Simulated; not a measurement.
# Barriers and T(E) in SiC/MoS2/TaN, part 5 of 5

Wanted: barrier heights, local density of states and T(E) for SiC/MoS2/TaN. The semiconductor is SiC zinc blende(111), undoped, with its far face capped by hydrogen, and the metal is TaN rock salt(111), with MoS2 3R layers between them (two layers in the relaxed core). After relaxation the nearest pair at the metal is N–S at 3.30 Å, at a slant, too long for a bond. The common net has a side of 3.097 Å, which strains the semiconductor by +0.0 %, the layer between by -2.3 % and the metal by -0.9 %, against typed lattice constants near PBE's. The first steps treat the bulk crystals alone.

PBE+D3(BJ) DFT, plane waves, PAW files (the session's first sound run).

So far. Step 7 (The contact's transmission, atomic planes in the …): The semiconductor's channels close between -1.20 and +0.20 eV. In the worse lead the potential repeats within 68 meV, which the program flags as too much for a lead, so the metal lead, which has this step, is on the short side. At one or more of this run's solves the program warned of density in the dipole ramp over its bound, where dipole, forces and levels can be off.

### 9. The first cell with another functional, cutoff 500 eV

This step: r2SCAN DFT, plane waves, PAW files; ballistic transmission by layer matching between semi-infinite leads.

System of this step: SiC/MoS2/TaN. The cell holds 32 atoms: 7 C, 7 Si, 2 S, 1 Mo, 7 N, 7 Ta and 1 H. Its edges and angles: a = 3.097 Å, b = 3.097 Å, c = 55.275 Å, α = 90.0°, β = 90.0°, γ = 120.0°. Regions: left electrode, 14 atoms (7 C and 7 Si); barrier, 3 atoms (2 S and 1 Mo); right electrode, 14 atoms (7 N and 7 Ta). Vacuum lies along c.

r2SCAN opens the gap somewhat, so the first cell is run again with it to see how the barriers share the change.

input.yaml reads:

```yaml
crystal:
  lattice:
    - [3.097, 0.0, 0.0]
    - [-1.5485, 2.6820806755, 0.0]
    - [0.0, 0.0, 55.2750819369]
  atoms:
    - { symbol: C, position: [0.66666667, 0.33333333, 0.1465398099] }
    - { symbol: Si, position: [0.0, 0.0, 0.1578039892] }
    - { symbol: C, position: [0.0, 0.0, 0.1919012311] }
    - { symbol: Si, position: [0.33333333, 0.66666667, 0.2031654105] }
    - { symbol: C, position: [0.33333333, 0.66666667, 0.2372626524] }
    - { symbol: Si, position: [0.66666667, 0.33333333, 0.2485268317] }
    - { symbol: C, position: [0.66666667, 0.33333333, 0.2826240736] }
    - { symbol: Si, position: [0.0, 0.0, 0.2938882529] }
    - { symbol: C, position: [0.0, 0.0, 0.3279854948] }
    - { symbol: Si, position: [0.33333333, 0.66666667, 0.3392496741] }
    - { symbol: C, position: [0.33333333, 0.66666667, 0.373346916] }
    - { symbol: Si, position: [0.66666667, 0.33333333, 0.3846110954] }
    - { symbol: C, position: [0.66666667, 0.33333333, 0.4188934855] }
    - { symbol: Si, position: [0.0, 0.0, 0.4295980779] }
    - { symbol: S, position: [0.33333333, 0.66666667, 0.4716379255] }
    - { symbol: Mo, position: [0.0, 0.0, 0.5012312393] }
    - { symbol: S, position: [0.33333333, 0.66666667, 0.5298672186] }
    - { symbol: "N", position: [0.66666667, 0.33333333, 0.5800358525] }
    - { symbol: Ta, position: [0.0, 0.0, 0.5965164742] }
    - { symbol: "N", position: [0.33333333, 0.66666667, 0.6213132691] }
    - { symbol: Ta, position: [0.66666667, 0.33333333, 0.6442266681] }
    - { symbol: "N", position: [0.0, 0.0, 0.6671400671] }
    - { symbol: Ta, position: [0.33333333, 0.66666667, 0.6900534661] }
    - { symbol: "N", position: [0.66666667, 0.33333333, 0.7129668651] }
    - { symbol: Ta, position: [0.0, 0.0, 0.7358802641] }
    - { symbol: "N", position: [0.33333333, 0.66666667, 0.7587936631] }
    - { symbol: Ta, position: [0.66666667, 0.33333333, 0.7817070621] }
    - { symbol: "N", position: [0.0, 0.0, 0.8046204611] }
    - { symbol: Ta, position: [0.33333333, 0.66666667, 0.8275338601] }
    - { symbol: "N", position: [0.66666667, 0.33333333, 0.8504472591] }
    - { symbol: Ta, position: [0.0, 0.0, 0.8733606581] }
    - { symbol: H, position: [0.66666667, 0.33333333, 0.1266393419] }
kpoints:
  mp_grid: { grid: [12, 12, 1] }
scf:
  occupations: { method: fermi_dirac, width: 0.1 }
  max_iter: 150
hamiltonian:
  xc: r2scan
efield:
  axis: 3
  dipole_correction: true
output:
  transmission:
    kmesh: [18, 18]
    e_range: [-2.5, 2.5]
    de: 0.05
    leads: [[5, 7], [24, 26]]
  dos: { projected: true, e_range: [-6, 5], de: 0.05 }
  write_potential: true
  write_density: true
  volumetric_format: npy
```

Started as:

```sh
$ dft run input.yaml --threads 4 --pin off --max-ram 10240MiB --backend cpu --events-out ev --progress --plain --runs-dir out
```

Numbers of over 12 decimals in the logs are rounded to 6 here.

Log:

```text
[...]
Crystal: 32 atoms, lattice volume = 459.137 Å³
Basis set: ecut = 500 eV, 11733 PW (Γ), exchange–correlation on 96×96×1620 points (64 copies of the dense FFT grid, shifted against one another)
Bands: 137, of which v1, the nominal top of the filled ones, is band 105 counted from 1 (104 counted from 0)
Symmetry: 6 space group operations
[...]
k-points: 19 of 144 (time reversal used)
[...]
SCF iter   1: F=—  HF=-85351.183608 eV  |F-HF|=—  |Δ(HF+E_count)|=         —  Δρ=1.20e-2  dr2=5.18e1  dr2_τ=2.33e0  ethr=1.77e-3  p=-0.169 e·Å  D=-6.64e-2 V/Å  ΔV_dip=3.67 eV  dr2_dipole=4.69e1  V_vac-E_F(+/−)=5.64/1.99 eV  ⟨swp⟩=8.6  Hψ=14118  notcnv=0  defer=22
[...]
SCF iter  15: F=-85351.509907 eV  HF=-85351.509907 eV  |F-HF|=5.22e-8  |Δ(HF+E_count)|=   3.59e-8  Δρ=1.82e-6  dr2=6.46e-8  dr2_τ=6.30e-10  ethr=4.78e-11  p=-0.095 e·Å  D=-3.75e-2 V/Å  ΔV_dip=2.07 eV  dr2_dipole=4.64e-9  V_vac-E_F(+/−)=5.01/2.96 eV  ⟨swp⟩=16.6  Hψ=9291  notcnv=0
[...]
SCF 1 converged in 15 iterations: F = -85351.509907 eV  dr2 = 6.46e-8
[...]
transmission: 164 of 1628 steps passed
transmission: 332 of 1628 steps passed
[...]
transmission: 1628 of 1628 steps passed
[...]
SCF converged after 15 iterations
Free energy (F): -85351.509907 eV
[...]
Internal energy: -85351.219637 eV  (E = F + TS)
E sigma→0 (E₀):  -85351.364772 eV
Entropy (-TS):   -0.290271 eV (-9.071 meV/atom)
Fermi energy:    10.820648 eV
Dipole field:    D = -0.037528 V/Å  (p = -0.095222 e·Å, saw-weighted, corrected)
Work function:   Φ+ = 5.0153 eV (in doubt: plateau slope 1.1e-1 eV/Å)   Φ− = 2.9551 eV
[...]
--- Band table (eV; the first three rows and the last of 19) ---
  k-point 0: bands = [... 101 lower, 9.4140, 9.4436, 9.5634, 9.9184, 10.1132, 10.1132, 10.5213, 10.8754, ... 28 higher]
  k-point 1: bands = [... 101 lower, 9.4695, 9.6447, 9.7763, 9.9274, 10.2354, 10.3302, 10.6579, 10.8691, ... 28 higher]
  k-point 2: bands = [... 101 lower, 9.6467, 9.8327, 10.1634, 10.2861, 10.5045, 10.8710, 10.8961, 11.1495, ... 28 higher]
  k-point 18: bands = [... 101 lower, 10.2674, 10.6415, 10.7229, 10.7432, 11.0452, 11.4761, 11.5025, 11.8016, ... 28 higher]
--- Transmission ---
  basis      : 85 plane waves across, 44 finite elements along
  points     : 37, standing for a mesh of 18 x 18
[...]
channels       : 0.000000e0 a spin
[...]
slowest decay  : 0.1368 /Å at (0.5000, 0.0000)
[...]
channels       : 1.870370e0 a spin
[...]
slowest decay  : 0.0289 /Å at (0.3333, 0.3333)
  junction   : crystal 0 to crystal 1, 16.88 to 40.55 Å
    transmission   : 0.000000e0 a spin
[...]
```

The job ended after 3.4 min (4 threads of Arm Neoverse V2, shared host; peak memory 3.7 GiB).

Numbers from this step:

```yaml
free_energy: -85351.5099 eV
fermi_energy: 10.82 eV
potential_step_in_the_lower_lead: 26.2 meV
potential_step_in_the_upper_lead: 72.5 meV
```

One spin. The transmission, zone mean by energy, zero at the Fermi level:

| energy (eV) | transmission, zone mean |
| --- | --- |
| -2.400 | 0.0198 |
| -2.200 | 0.0110 |
| -2.000 | 0.0133 |
| -1.800 | 0.00601 |
| -1.600 | 0.00938 |
| -1.400 | 4.4e-4 |
| -1.200 | 0 |
| -1.000 | 0 |
| -0.800 | 0 |
| -0.600 | 0 |
| -0.400 | 0 |
| -0.200 | 0 |
| 0.000 | 0 |
| 0.200 | 0 |
| 0.400 | 9.9e-5 |
| 0.600 | 4.6e-4 |
| 0.800 | 0.00124 |
| 1.000 | 0.00108 |
| 1.200 | 0.00180 |
| 1.300 | 0.0264 |
| 1.400 | 0.00699 |
| 1.500 | 0.0458 |
| 1.600 | 0.0425 |
| 1.800 | 0.0302 |
| 2.000 | 0.0938 |
| 2.200 | 0.0948 |
| 2.250 | 0.105 |
| 2.400 | 0.0622 |

One spin. Open channels, zone mean against energy, zero at the Fermi level:

| energy (eV) | lower lead | upper lead |
| --- | --- | --- |
| -2.400 | 0.917 | 0.954 |
| -2.200 | 0.657 | 1.05 |
| -2.000 | 0.472 | 1.13 |
| -1.800 | 0.306 | 1.24 |
| -1.600 | 0.157 | 1.33 |
| -1.400 | 0.00309 | 1.43 |
| -1.200 | 0 | 1.48 |
| -1.000 | 0 | 1.56 |
| -0.800 | 0 | 1.63 |
| -0.600 | 0 | 1.74 |
| -0.400 | 0 | 1.76 |
| -0.200 | 0 | 1.81 |
| 0.000 | 0 | 1.87 |
| 0.200 | 0 | 1.84 |
| 0.400 | 0.0278 | 1.86 |
| 0.600 | 0.0648 | 1.97 |
| 0.800 | 0.120 | 2.17 |
| 1.000 | 0.139 | 2.12 |
| 1.200 | 0.176 | 2.38 |
| 1.400 | 0.231 | 2.64 |
| 1.600 | 0.306 | 2.64 |
| 1.800 | 0.343 | 2.93 |
| 2.000 | 0.435 | 3.00 |
| 2.200 | 0.528 | 2.88 |
| 2.400 | 0.602 | 2.5 |

Projected DOS an atom over height of the atomic layer and energy from the Fermi level. Layers: H C Si C Si C Si C Si C Si C Si C Si S Mo S N Ta N Ta N Ta N Ta N Ta N Ta N Ta; projections on atoms miss part of the total, and the computed bands can run out at the top of the range; a column is the mean of 2 neighbouring layers, the last of those left over.

Ten even steps from '_' (0.00 states/eV) to '@' (1.58 states/eV), each cell a mean:
```
______..__....____..--::::::::::
..............______::::::::----
__....::......::==__::::::::::::
____________..------++++++++--==
____............==**======++==++
______________..##++++**++**##**
______________::@@====++++==++++
______________::**----------====
__________________--::::--::----
______________....::::::::::::--
______________--....::::::::::--
__________________..::::::::..++
________________::__..........==
..______________**__..........--
......::....__..--__..........::
::--------::::::++__________....
::----::----::--++________......
..--------------++##..__________
::------------::==@@::__________
..--------------++..____________
::::::::::::::--==..____......__
::..::::::::::------....::..::..
```
Columns: height of the atomic layer (Å) from 7.55 to 47.6 (not evenly spaced); rows upwards: energy from the Fermi level (eV) from -6 to 5.

The semiconductor's channels close between -1.40 and +0.30 eV. In the worse lead the potential repeats within 72 meV, which the program flags as too much for a lead, so the metal lead, which has this step, is on the short side. At one or more of this run's solves the program warned of density in the dipole ramp over its bound, where dipole, forces and levels can be off.

### 10. A repeat with changed settings

This step: PBE DFT, plane waves, PAW files; ballistic transmission by layer matching between semi-infinite leads; changed: output.transmission.kmesh = [4, 4], output.transmission.temperature = 600.0.

This run repeats an earlier one, its twin (the mis run, 3 atomic planes between the electrodes), with two settings changed (output.transmission.kmesh, output.transmission.temperature; files written aside). It is meant to test whether the mesh across the current is converged and how the leads' temperature enters. Where the input is shown as a difference, that is against the step before, not the twin.

Edit input.yaml of step 9 so:

```diff
@@ -44,3 +44,3 @@
 hamiltonian:
-  xc: r2scan
+  xc: pbe
 efield:
@@ -50,3 +50,3 @@
   transmission:
-    kmesh: [18, 18]
+    kmesh: [4, 4]
     e_range: [-2.5, 2.5]
@@ -54,2 +54,3 @@
     leads: [[5, 7], [24, 26]]
+    temperature: 600.0
   dos: { projected: true, e_range: [-6, 5], de: 0.05 }
```

Log:

```text
[...]
Crystal: 32 atoms, lattice volume = 459.137 Å³
Basis set: ecut = 420 eV, 8921 PW (Γ)
Bands: 137, of which v1, the nominal top of the filled ones, is band 105 counted from 1 (104 counted from 0)
Symmetry: 6 space group operations
[...]
k-points: 19 of 144 (time reversal used)
[...]
SCF iter   1: F=—  HF=-85211.658135 eV  |F-HF|=—  |Δ(HF+E_count)|=         —  Δρ=1.23e-2  dr2=7.36e1  ethr=1.77e-3  p=-0.169 e·Å  D=-6.64e-2 V/Å  ΔV_dip=3.67 eV  dr2_dipole=7.13e1  V_vac-E_F(+/−)=5.64/1.99 eV  ⟨swp⟩=8.6  Hψ=14111  notcnv=0  defer=10
[...]
SCF iter  15: F=-85211.097078 eV  HF=-85211.097078 eV  |F-HF|=2.26e-8  |Δ(HF+E_count)|=   1.94e-8  Δρ=1.43e-6  dr2=3.21e-8  ethr=4.78e-11  p=-0.090 e·Å  D=-3.54e-2 V/Å  ΔV_dip=1.96 eV  dr2_dipole=8.91e-10  V_vac-E_F(+/−)=4.95/3.01 eV  ⟨swp⟩=16.5  Hψ=8375  notcnv=0
[...]
SCF 1 converged in 15 iterations: F = -85211.097078 eV  dr2 = 3.21e-8
[...]
transmission: 20 of 192 steps passed
transmission: 40 of 192 steps passed
[...]
transmission: 192 of 192 steps passed
[...]
Second SCF, for the conductance: iteration 1, dr2 3.019e-1 eV
Second SCF, for the conductance: iteration 2, dr2 5.285e-3 eV
Second SCF, for the conductance: iteration 3, dr2 3.834e-3 eV
Second SCF, for the conductance: iteration 4, dr2 4.024e-3 eV
Second SCF, for the conductance: iteration 5, dr2 9.855e-4 eV
Second SCF, for the conductance: iteration 6, dr2 1.952e-4 eV
Second SCF, for the conductance: iteration 7, dr2 4.882e-5 eV
Second SCF, for the conductance: iteration 8, dr2 4.119e-6 eV
Second SCF, for the conductance: iteration 9, dr2 2.072e-6 eV
Second SCF, for the conductance: iteration 10, dr2 8.529e-7 eV
Second SCF, for the conductance: iteration 11, dr2 3.878e-7 eV
Second SCF, for the conductance: iteration 12, dr2 1.063e-7 eV
Second SCF, for the conductance: iteration 13, dr2 5.998e-8 eV
transmission: 20 of 192 steps passed
transmission: 40 of 192 steps passed
[...]
transmission: 192 of 192 steps passed
SCF converged after 15 iterations
Free energy (F): -85211.097078 eV
[...]
Internal energy: -85210.794378 eV  (E = F + TS)
E sigma→0 (E₀):  -85210.945728 eV
Entropy (-TS):   -0.302699 eV (-9.459 meV/atom)
Fermi energy:    10.774548 eV
Dipole field:    D = -0.035358 V/Å  (p = -0.089714 e·Å, saw-weighted, corrected)
Work function:   Φ+ = 4.9516 eV (in doubt: plateau slope 8.6e-2 eV/Å)   Φ− = 3.0086 eV
[...]
--- Band table (eV; the first three rows and the last of 19) ---
  k-point 0: bands = [... 101 lower, 9.5674, 9.5947, 9.5947, 9.8716, 10.0889, 10.0889, 10.4567, 10.8224, ... 28 higher]
  k-point 1: bands = [... 101 lower, 9.5305, 9.6403, 9.7422, 9.9093, 10.1851, 10.3010, 10.6031, 10.8068, ... 28 higher]
  k-point 2: bands = [... 101 lower, 9.6370, 9.8311, 10.1404, 10.2309, 10.4765, 10.8233, 10.8259, 11.0881, ... 28 higher]
  k-point 18: bands = [... 101 lower, 10.2414, 10.5981, 10.6848, 10.7067, 10.9939, 11.3995, 11.4438, 11.7312, ... 28 higher]
--- Transmission ---
  basis      : 73 plane waves across, 48 finite elements along
  points     : 4, standing for a mesh of 4 x 4
  filling    : by a second SCF (13 iterations) under fermi_dirac of width 0.051704 eV on a mesh of 24 x 24 x 2, whose Fermi level is 10.757644 eV; it warned of vacuum_density_over_bound
[...]
filled         : 482.3 meV over the level at which it is neutral
    channels       : 0.000000e0 a spin
    conductance    : 4.6694e12 S/m² at 600 K; may be off by some 0.0 % by where its bands' edges are placed, 464.3 % from the k-mesh, 100.0 % from the distance to neutral
    slowest decay  : 0.1167 /Å at (0.5000, 0.0000)
[...]
filled         : 141.5 meV over the level at which it is neutral
    channels       : 2.250000e0 a spin
[...]
junction   : crystal 0 to crystal 1, 16.88 to 40.55 Å
    transmission   : 0.000000e0 a spin
    conductance    : 2.2824e10 S/m² at 600 K (9.1294e10 on every other point, 2.2850e10 on every other energy)
    error estimate : 0.1 % from the energy spacing and 0.0 % from band edges of the leads and from resonances (wavevectors taken as independent; lower de), 464.3 % from the k-mesh, 184.7 % from the steps of its leads' Hamiltonians or their offsets (lay more layers), 99.6 % from the distance to neutral
    resistance     : 4.3707e1 Ω µm² beyond half of each lead's own
```

Wall time 8.8 min (4 threads); peak memory 5.3 GiB.

Residual by cycle:

cycle, log10 residual and a bar from the least value:
```
        1        1.9 ##############################
        2        1.9 ##############################
        4        0.1 ########################
        5       -0.5 #######################
        6       -1.6 ###################
        7       -1.5 ###################
        9       -2.7 ###############
       10       -3.5 #############
       11       -4.5 ##########
       12       -5.4 #######
       14       -6.8 ##
       15       -7.5
```

The run finished with changed settings (output.transmission.kmesh = [4, 4] and output.transmission.temperature = 600.0); it serves as a test.

The two runs compared:

| quantity | this run | sound run | difference |
| --- | --- | --- | --- |
| channels of the upper lead | 2.25 | 1.8704 | 0.380 |
| potential step in the lower lead (meV) | 31.2 | 33 | -1.80 |
| potential step in the upper lead (meV) | 54.5 | 67.8 | -13.3 |

The two runs differ clearly in the potential step in the upper lead: 54.5 meV against 67.8 meV.

### 11. Summary of results

```
valence edge of the semiconductor lead against the Fermi level, 3 planes    : -1.20 eV
conduction edge of the semiconductor lead against the Fermi level, 3 planes : +0.15 eV
valence edge of the semiconductor lead against the Fermi level, 6 planes    : -1.20 eV
conduction edge of the semiconductor lead against the Fermi level, 6 planes : +0.20 eV
valence edge of the semiconductor lead against the Fermi level, 9 planes    : -1.20 eV
conduction edge of the semiconductor lead against the Fermi level, 9 planes : +0.20 eV
valence edge of the semiconductor lead against the Fermi level, r2SCAN      : -1.40 eV
conduction edge of the semiconductor lead against the Fermi level, r2SCAN   : +0.30 eV
```

What this shows: The metal's Fermi level lies in the gap of the semiconductor, 0.15 eV under the first conduction channel and 1.20 eV over the last valence one, as read in the lead, away from the contact; bands can bend on the way there. The edges are read from the typed mesh and energy grid, to 0.05 eV at best; the semiconductor's potential still steps by 33 meV a period, so they depend on where the lead is cut. Adding 6 atomic planes to the layer under the metal moves the conduction edge by +0.05 eV, about one grid step or less. r2SCAN moves the edges to -1.40 and +0.30 eV, 1.70 eV apart on the grid against 1.35 eV. The semiconductor is undoped and only a few nanometres thick, with its far face capped by hydrogen. A semilocal functional narrows gaps, and the two barriers add up to the gap, so their sum is too small. No spin-orbit coupling, phonons, disorder or image charges enter; the interfaces are ordered, one cell wide and lattice-matched by strain. Semilocal gaps are too small, which can bring a band edge of the barrier nearer to the Fermi level than it is.

[Logs are printed without paths, hosts, clocks, repeated set-up lines and the standing remarks that a program may print on its own settings, such as how far it seeks lower states.]

[Hosts, paths, dates, database ids (printed as entryN), source tags and the programs' standing remarks are cut or masked in the printed files.]
